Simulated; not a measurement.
# Random alloy of the zinc-blende GaP-GaAs line, x = 0.625 (64 atoms): geometry optimisation, part 3 of 3

Wanted: the relaxed structure of random alloy of the zinc-blende GaP-GaAs line, x = 0.625 (64 atoms) and its electronic structure.

Kohn-Sham DFT, PBE, PAW (set soft_2), plane waves.

The cell: 32 Ga, 12 P and 20 As. The host structure and its lattice constant were typed by rule, without a check against the phase diagram. Only the Γ point is sampled in the main run, in a cell whose shortest periodic width is 11 Å.

So far. Step 3 (Cell and atoms relaxed): The relaxation changed the energy by -14.6 meV/atom, and atoms moved by 0.059 Å r.m.s., 0.11 Å at most. Step 6 (K-mesh 2×2×2): Forces differ from those of the single point at the relaxed geometry by 11 meV/Å r.m.s.; the energy by -87 meV/atom, the pressure by -0.20 GPa and the gap by +0.015 eV. It took 5.9 min and 8 cycles; the reference's time can't be set against it, since the two runs asked for unlike analyses.

### Step 7. Functional HSE06

HSE06 mixes in a quarter of exact exchange at short range, which counters self-interaction, at a higher cost.

This step: Kohn-Sham DFT, HSE06, PAW (set soft_2), plane waves.

File input.yaml:

```yaml
crystal:
  lattice:
    - [11.31834, 0.00164, -0.00128]
    - [0.00164, 11.31645, 0.00194]
    - [-0.00128, 0.00194, 11.31833]
  atoms:
    [... the 64 atom lines of step 5 ...]
kpoints:
  mp_grid: { grid: [1, 1, 1] }
hamiltonian:
  xc: hse06
scf:
  occupations: { method: fermi_dirac, width: 0.025 }
output:
  forces: true
  stress: true
  populations: true
  dos:
    method: { smearing: { sigma: 0.08 } }
    de: 0.05
    projected: { site_lists: { As: [As], Ga: [Ga], P: [P] } }
  eigenvalues: true
```

Started as:

```console
dft run input.yaml --threads 4 --pin off --max-ram 8192MiB --backend cpu --events-out ev --progress --plain --runs-dir out
```

Numbers of over 12 decimals in the logs are rounded to 6 here.

The program printed:

```text
Warning: output.stress: scf.convergence.dr2_threshold = 1e-7 eV (the SCF's general default) is looser than the 1.6e-9 eV advised for a printed stress (1e-10 eV for each atom of the cell: 64, of which 16 are counted). What an SCF threshold leaves in a stress goes as its square root, and in the free energy as the threshold itself, and one threshold admits the most on a small cell: [...]
Warning: output.stress: scf.exx.energy_threshold = 1e-6 eV is looser than the 1.6e-7 eV advised for a stress under a hybrid functional (1e-8 eV for each atom of the cell: 64, of which 16 are counted). Every SCF of the exchange loop can meet its threshold on dr2 while the loop round them stops early: [...]
exact exchange: scf.exx.singularity resolves to wigner_seitz, which cuts the screened interaction at the faces of the exchange supercell's Wigner-Seitz cell, so that each pair interacts once, at the shortest of its separations (the periodic images that this leaves out come, [...]
[...]
Crystal: 64 atoms, lattice volume = 1449.690 Å³
Basis set: ecut = 420 eV, 28353 PW (Γ), exchange–correlation on 160×160×160 points (8 copies of the dense FFT grid, shifted against one another)
Bands: 466, of which v1, the nominal top of the filled ones, is band 388 counted from 1 (387 counted from 0)
Symmetry: 1 space group operations
[...]
k-points: 1
[...]
SCF iter   1: F=—  HF=-227265.781374 eV  |F-HF|=—  |Δ(HF+E_count)|=         —  Δρ=1.77e-3  dr2=2.67e-2  ethr=1.77e-3  ⟨swp⟩=11.0  Hψ=1825  notcnv=0
[...]
SCF iter   5: F=—  HF=-227265.793684 eV  |F-HF|=—  |Δ(HF+E_count)|=   2.51e-5  Δρ=7.99e-5  dr2=1.28e-4  ethr=1.21e-8  ⟨swp⟩=5.0  Hψ=2034  notcnv=0  defer=20
eigensolver tolerance schedule calibrated: the retry pair's looser diagonalisation under-reported the residual by θ = 0.26 (0.26/decade); ethr = c·dr2/N_el runs at the constant in force after the calibration composes with the one it found (an armed cap, an earlier calibration), c = 1.5e-2
SCF iter   6: F=-227265.793695 eV  HF=-227265.793696 eV  |F-HF|=3.64e-7  |Δ(HF+E_count)|=   1.19e-5  Δρ=1.86e-5  dr2=5.97e-6  ethr=2.45e-9  ⟨swp⟩=5.0  Hψ=1321  notcnv=0  defer=20
SCF 1 stopped early in 6 iterations: F = -227265.793695 eV  dr2 = 5.97e-6
[...]
Exchange kernel: α = 0.2500, screened, ω = 0.2079 Å⁻¹, Wigner–Seitz truncation, v(0) = 959.1224 eV·Å³, q-mesh 1×1×1, nearest image of the exchange supercell L = 11.32 Å, pair-density grid 50×50×50, without the augmentation charges, whose exchange is taken in its separable form (sized by the pseudopotential files, [...]
Frozen-core exchange: fock
SCF iter   1: F=—  HF=-227314.115737 eV  |F-HF|=—  |Δ(HF+E_count)|=         —  Δρ=1.26e-2  dr2=9.09e-1  ethr=7.69e-9  ⟨swp⟩=20.0  Hψ=3305  notcnv=5
[...]
SCF iter   8: F=—  HF=-227313.834870 eV  |F-HF|=—  |Δ(HF+E_count)|=   7.58e-3  Δρ=2.35e-4  dr2=7.86e-4  ethr=6.02e-9  ⟨swp⟩=5.0  Hψ=1799  notcnv=0
SCF iter   9: F=-227313.834518 eV  HF=-227313.834534 eV  |F-HF|=1.69e-5  |Δ(HF+E_count)|=   3.36e-4  Δρ=3.51e-5  dr2=2.51e-5  ethr=6.02e-9  ⟨swp⟩=4.0  Hψ=1479  notcnv=0
SCF 2 stopped early in 9 iterations: F = -227313.834518 eV  dr2 = 2.51e-5
  Residual-converged pass: ⟨swp⟩=3.0  Hψ=1081  notcnv=0  max |occ|·‖R‖ = 6.1e-6 eV (tolerance 6.7e-6 eV)  dr2=2.51e-5  dr2_onsite=6.74e-6  max |Δocc| = 2.0e-19
hybrid outer 1: dexx = +3.287e-1 eV, tail = 1.31e-3 eV
[...]
Frozen-core exchange: fock
SCF iter   1: F=—  HF=-227313.833237 eV  |F-HF|=—  |Δ(HF+E_count)|=         —  Δρ=6.03e-5  dr2=7.07e-5  ethr=8.44e-7  ⟨swp⟩=12.0  Hψ=1218  notcnv=0
[...]
SCF iter   8: F=—  HF=-227313.833273 eV  |F-HF|=—  |Δ(HF+E_count)|=   4.38e-8  Δρ=6.11e-7  dr2=2.00e-8  ethr=3.27e-12 (applied; sched 1.00e-12)  ⟨swp⟩=12.0  Hψ=1039  notcnv=0
SCF iter   9: F=-227313.833273 eV  HF=-227313.833273 eV  |F-HF|=5.82e-10  |Δ(HF+E_count)|=   4.42e-9  Δρ=1.43e-7  dr2=9.37e-10  ethr=3.26e-12 (applied; sched 1.00e-12)  ⟨swp⟩=4.0  Hψ=888  notcnv=0
SCF 3 converged in 9 iterations: F = -227313.833273 eV  dr2 = 9.37e-10
[...]
hybrid outer 2: dexx = +3.608e-5 eV, tail = 6.11e-7 eV, Δε = 3.11e-3 eV (about 9.11e-5 eV left of the loop's levels), ΔF = 6.02e-3 eV/Å (tail 8.05e-4)
[...]
Frozen-core exchange: fock
SCF iter   1: F=—  HF=-227313.833269 eV  |F-HF|=—  |Δ(HF+E_count)|=         —  Δρ=1.84e-6  dr2=6.69e-8  ethr=3.94e-10  ⟨swp⟩=10.0  Hψ=2495  notcnv=0
[...]
SCF iter   3: F=-227313.833269 eV  HF=-227313.833269 eV  |F-HF|=2.56e-9  |Δ(HF+E_count)|=   1.51e-9  Δρ=2.23e-7  dr2=9.24e-9  ethr=3.39e-12 (applied; sched 1.00e-12)  ⟨swp⟩=3.0  Hψ=873  notcnv=0
SCF 4 converged in 3 iterations: F = -227313.833269 eV  dr2 = 9.24e-9
[...]
hybrid SCF converged: 3 outer / 21 inner (+6 warm-up), last move |dexx| = 2.37e-8 eV, tail = 1.92e-8 eV
Stability not checked: this state was not tested for a lower state beside it, because the functional holds exact exchange (a hybrid, or Hartree-Fock), whose exchange loop this test does not read (fock_operator; see scf.lower_state_search)
Free energy (F): -227313.833269 eV
Frozen-core exchange: fock
[...]
Internal energy: -227313.833269 eV  (E = F + TS)
E sigma→0 (E₀):  -227313.833269 eV
Fermi energy:    7.668662 eV
[...]
Σ components = -227313.833269   (vs F -227313.833269, Δ=0.00e0)
--- Forces (eV/Å), atoms counted from 1 ---
  atom   1  Ga     0.01561619    -0.02365756    -0.01197340
  atom   2  P     -0.01252444     0.00815888     0.00829846
  atom   3  Ga    -0.02084676     0.02529489     0.00915271
  atom   4  As     0.00175453     0.00098944    -0.00563532
[...]
atom  64  As     0.01095346    -0.00514206    -0.00530484
  max |Σ_I F_I| component: 6.60e-5 eV/Å
--- Stress (GPa, compression-positive) ---
       -2.053386      -0.014909       0.011590
       -0.014909      -2.037617      -0.017630
        0.011590      -0.017630      -2.054159
  P = ⅓ Tr σ = -2.0484 GPa (-20.484 kbar)
--- Band table (eV) ---
[...]
--- Löwdin populations: 64 sites ---
  site symbol       q [e]
     0     Ga     12.8757
     1      P      5.0701
     2     Ga     12.8844
[...]
63     As     15.0877
  spilling = 0.001788 (of n_electrons = 776.000000)
```

Wall time 11 min (4 threads of Intel Xeon Platinum 8259CL at 2.50GHz (Skylake/Cascade Lake), shared host); peak memory 5.1 GiB.

The program notes that the exchange threshold is loose for the stress and the SCF threshold is loose for the stress.

Geometry and reference: those of the single point at the relaxed geometry.

Forces differ from those of the single point at the relaxed geometry by 15 meV/Å r.m.s.; the pressure by -2.0 GPa and the gap by +0.94 eV. It took 11 min and 27 cycles; the reference's time can't be set against it, since the two runs asked for unlike analyses.

Numbers from this run:

- free energy: -227313.8333 eV
- free energy per atom: -3551.7786 eV/atom
- SCF cycles: 27
- pressure: -2.048 GPa
- r.m.s. force component: 0.0151 eV/Å
- longest force: 0.05391 eV/Å
- Fermi energy: 7.669 eV
- gap (highest filled to lowest empty level): 1.555 eV
- spilling of the projection: 0.001788

Löwdin charges by element (they lack the spilled electrons, 0.022 e an atom on average):

```
element  coordination  atoms  mean charge (e)  spread    least     most
     As           all     20          -0.0855  0.0018  -0.0886  -0.0804
     Ga           all     32            0.124  0.0051    0.114    0.136
      P           all     12          -0.0718  0.0019  -0.0769  -0.0701
```

States in the cell by windows of 1 eV, zero at the Fermi level; the larger projections on atomic orbitals stand beside the total:

```
from (eV)  to (eV)  total  As p  Ga p   P p  Ga s
      -10       -9    0.0   0.0   0.0   0.0   0.0
       -9       -8    2.6   0.6   0.0   0.6   1.4
       -8       -7   23.4   6.3   1.6   4.3  10.8
       -7       -6   24.0   6.2   2.4   4.2   8.3
       -6       -5    2.4   0.6   0.1   0.6   0.7
       -5       -4   57.6  19.6  17.6  13.6   4.0
       -4       -3   12.0   4.8   4.1   3.0   0.0
       -3       -2   45.3  18.4  12.4  14.1   0.0
       -2       -1   18.7  11.6   4.8   2.1   0.0
       -1        0    6.0   3.6   0.8   1.5   0.0
        0        1    2.4   0.0   0.1   0.0   1.3
        1        2   25.9   2.7   8.6   1.8   6.5
        2        3   29.6   4.3  10.9   2.5   6.7
        3        4   18.1   2.2   7.8   1.4   1.8
        4        5   40.0   7.9  14.9   5.4   4.5
```

Between -26 and -10 eV lie 384 more states.

The stored curve holds about 576 of the 776 electrons; the rest, give or take the few that broadening carries across the Fermi level, lie in deeper levels below its range.

The levels nearest the highest filled one (over half full), pooled over k-points and spins:

```
level less the highest filled one (eV)  occupation
                                 -1.03           2
                                 -1.02           2
                                -0.993           2
                               -0.0126           2
                               -0.0123           2
                                     0           2
                                  1.56           0
                                  1.88           0
                                  1.88           0
                                  1.88           0
                                  1.89           0
                                  2.14           0
```

### Step 8. Functional r2SCAN (500 eV)

The meta-GGA r2SCAN uses the kinetic energy density as well as the density and its gradient. Besides, the cutoff goes from 420 to 500 eV.

This step: Kohn-Sham DFT, r2SCAN, PAW (set soft_2), plane waves.

Changes to input.yaml since step 7:

```diff
@@ -10,3 +10,3 @@
 hamiltonian:
-  xc: hse06
+  xc: r2scan
 scf:
```

The program printed:

```text
[...]
Crystal: 64 atoms, lattice volume = 1449.690 Å³
Basis set: ecut = 500 eV, 36785 PW (Γ), exchange–correlation on 360×360×360 points (64 copies of the dense FFT grid, shifted against one another)
Bands: 466, of which v1, the nominal top of the filled ones, is band 388 counted from 1 (387 counted from 0)
Symmetry: 1 space group operations
[...]
k-points: 1
[...]
SCF iter   1: F=—  HF=-227714.545168 eV  |F-HF|=—  |Δ(HF+E_count)|=         —  Δρ=9.36e-3  dr2=5.69e-1  dr2_τ=1.71e-1  ethr=1.77e-3  ⟨swp⟩=7.0  Hψ=1847  notcnv=0  defer=4
[...]
SCF iter   8: F=—  HF=-227714.862691 eV  |F-HF|=—  |Δ(HF+E_count)|=   4.43e-7  Δρ=4.91e-6  dr2=6.37e-7  dr2_τ=7.93e-9  ethr=5.44e-10  ⟨swp⟩=3.0  Hψ=752  notcnv=0  defer=73
SCF iter   9: F=-227714.862691 eV  HF=-227714.862691 eV  |F-HF|=1.69e-8  |Δ(HF+E_count)|=   7.27e-8  Δρ=1.85e-6  dr2=5.30e-8  dr2_τ=9.70e-10  ethr=1.29e-11  ⟨swp⟩=14.0  Hψ=2894  notcnv=0
SCF 1 converged in 9 iterations: F = -227714.862691 eV  dr2 = 5.30e-8
[...]
SCF converged after 9 iterations
Free energy (F): -227714.862691 eV
[...]
Internal energy: -227714.862691 eV  (E = F + TS)
E sigma→0 (E₀):  -227714.862691 eV
Fermi energy:    7.649098 eV
[...]
Σ components = -227714.862691   (vs F -227714.862691, Δ=0.00e0)
--- Forces (eV/Å), atoms counted from 1 ---
  atom   1  Ga     0.01894332    -0.02194759    -0.01372486
  atom   2  P     -0.01576896     0.00864128     0.01012384
  atom   3  Ga    -0.02180799     0.02721262     0.00807284
  atom   4  As     0.00121077     0.00039017    -0.00685406
[...]
atom  64  As     0.01382835    -0.00610331    -0.00460123
  max |Σ_I F_I| component: 6.33e-6 eV/Å
--- Stress (GPa, compression-positive) ---
       -2.623856      -0.014574       0.011331
       -0.014574      -2.609458      -0.017279
        0.011331      -0.017279      -2.623719
  P = ⅓ Tr σ = -2.6190 GPa (-26.190 kbar)
--- Band table (eV) ---
[...]
--- Löwdin populations: 64 sites ---
  site symbol       q [e]
     0     Ga     12.8918
     1      P      5.0473
     2     Ga     12.8908
[...]
63     As     15.0839
  spilling = 0.001856 (of n_electrons = 776.000000)
```

It took 93 s on 4 threads; peak memory 4.6 GiB; 5.8 min of CPU time.

Geometry and reference: those of the single point at the relaxed geometry.

Forces differ from those of the single point at the relaxed geometry by 17 meV/Å r.m.s.; the pressure by -2.6 GPa and the gap by +0.49 eV. It took 93 s and 9 cycles; the reference's time can't be set against it, since the two runs asked for unlike analyses.

### Step 9. Functional PBEsol

PBEsol restores the gradient expansion of exchange for slowly varying densities and usually gives shorter bonds in solids than PBE.

This step: Kohn-Sham DFT, PBEsol, PAW (set soft_2), plane waves.

Changes to input.yaml since step 8:

```diff
@@ -10,3 +10,3 @@
 hamiltonian:
-  xc: r2scan
+  xc: pbesol
 scf:
```

The program printed:

```text
[...]
Crystal: 64 atoms, lattice volume = 1449.690 Å³
Basis set: ecut = 420 eV, 28353 PW (Γ), exchange–correlation on 160×160×160 points (8 copies of the dense FFT grid, shifted against one another)
Bands: 466, of which v1, the nominal top of the filled ones, is band 388 counted from 1 (387 counted from 0)
Symmetry: 1 space group operations
[...]
k-points: 1
[...]
SCF iter   1: F=—  HF=-224938.959913 eV  |F-HF|=—  |Δ(HF+E_count)|=         —  Δρ=1.52e-3  dr2=6.42e-2  ethr=1.77e-3  ⟨swp⟩=7.0  Hψ=1848  notcnv=0  defer=14
[...]
SCF iter   7: F=—  HF=-224938.883671 eV  |F-HF|=—  |Δ(HF+E_count)|=   5.67e-6  Δρ=5.59e-6  dr2=8.08e-7  ethr=4.46e-10  ⟨swp⟩=2.0  Hψ=787  notcnv=0  defer=67
SCF iter   8: F=-224938.883671 eV  HF=-224938.883671 eV  |F-HF|=3.73e-8  |Δ(HF+E_count)|=   6.07e-7  Δρ=1.37e-6  dr2=2.99e-8  ethr=1.29e-11  ⟨swp⟩=13.0  Hψ=3427  notcnv=0
SCF 1 converged in 8 iterations: F = -224938.883671 eV  dr2 = 2.99e-8
[...]
SCF converged after 8 iterations
Free energy (F): -224938.883671 eV
[...]
Internal energy: -224938.883632 eV  (E = F + TS)
E sigma→0 (E₀):  -224938.883652 eV
Entropy (-TS):   -0.000039 eV (-0.001 meV/atom)
Fermi energy:    7.484595 eV
[...]
Σ components = -224938.883671   (vs F -224938.883671, Δ=0.00e0)
--- Forces (eV/Å), atoms counted from 1 ---
  atom   1  Ga     0.00833620    -0.01126369    -0.00278017
  atom   2  P     -0.01349430     0.00325459     0.00435622
  atom   3  Ga    -0.01057395     0.01525233    -0.00221690
  atom   4  As     0.00062829     0.00280016    -0.00769764
[...]
atom  64  As     0.00781296    -0.00472492    -0.00468756
  max |Σ_I F_I| component: 2.54e-6 eV/Å
--- Stress (GPa, compression-positive) ---
       -2.875947      -0.012836       0.010103
       -0.012836      -2.862462      -0.015308
        0.010103      -0.015308      -2.875821
  P = ⅓ Tr σ = -2.8714 GPa (-28.714 kbar)
--- Band table (eV) ---
[...]
--- Löwdin populations: 64 sites ---
  site symbol       q [e]
     0     Ga     12.9415
     1      P      5.0050
     2     Ga     12.9415
[...]
63     As     15.0355
  spilling = 0.001661 (of n_electrons = 776.000000)
```

It took 36 s on 4 threads; peak memory 2.2 GiB.

Geometry and reference: those of the single point at the relaxed geometry.

Forces differ from those of the single point at the relaxed geometry by 8.5 meV/Å r.m.s.; the pressure by -2.9 GPa and the gap by -0.075 eV.

### Step 10. Cost against change

Differences are against the single point at the relaxed geometry (Kohn-Sham DFT, PBE, PAW (set soft_2), plane waves), whose r.m.s. force component is 0.0048 eV/Å. Energies are set beside the reference only for runs with its functional, potentials and electron count. Times are for 4 threads of Intel Xeon Platinum 8259CL at 2.50GHz (Skylake/Cascade Lake), shared host. The reference's time includes grids, which some other runs skip.

```
                       run  Δ force, r.m.s. (meV/Å)  Δ energy (meV/atom)  Δ pressure (GPa)  Δ gap (eV)  cycles     time  host memory (GiB)
                 reference                        -                    -                 -           -       9     38 s                2.2
              k-mesh 2×2×2                     11.3                -86.8            -0.198      0.0145       8  5.9 min                6.2
          functional HSE06                     14.9                    -             -2.03       0.945      27   11 min                5.1
functional r2SCAN (500 eV)                     16.5                    -             -2.60       0.490       9     93 s                4.6
         functional PBEsol                     8.45                    -             -2.85     -0.0746       8     36 s                2.2
```

### Step 11. Outcome

```json
{"energy change in the relaxation": "-14.62 meV/atom", "r.m.s. displacement": "0.059 Å", "largest displacement": "0.106 Å", "free energy per atom": "-3551.0278 eV/atom", "density": "4.698 g/cm³", "pressure": "-0.02052 GPa", "r.m.s. force component": "0.0048 eV/Å", "gap (highest filled to lowest empty level)": "0.6108 eV", "wall time of the 7 DFT runs": "22 min"}
```

**Reading.** Relaxation lowers the energy by 14.6 meV/atom and moves atoms by 0.059 Å r.m.s.; the r.m.s. force component goes from 0.34 to 0.0048 eV/Å. Displacements are taken in the final cell, so they leave out its strain. By the final cutoffs no bond was broken or made. The cell shrank by 0.1 % in volume. First to last step the energy falls by 0.936 eV, across changes of basis; the largest move, 0.11 Å, is that of Ga51. The Ga-P bonds change most in mean length: from 2.451 Å (spread 0.024) to 2.410 Å (spread 0.010). With the cutoffs above, all As atoms have 4, all Ga atoms have 4 and all P atoms have 4 bonded neighbours. Between filled and empty levels lie 0.611 eV (at Γ alone); a semilocal functional tends to put such gaps too low.

Among the changes of functional, dispersion, potentials or spin set against this reference, functional r2SCAN (500 eV) moves the forces most, by 17 meV/Å r.m.s. The gap changes by +0.94 eV with HSE06.

[Logs are printed without paths, hosts, clocks, repeated set-up lines and the standing remarks that a program may print on its own settings, such as how far it seeks lower states.]

[Hosts, paths, dates, database ids (printed as entryN), source tags and the programs' standing remarks are cut or masked in the printed files.]
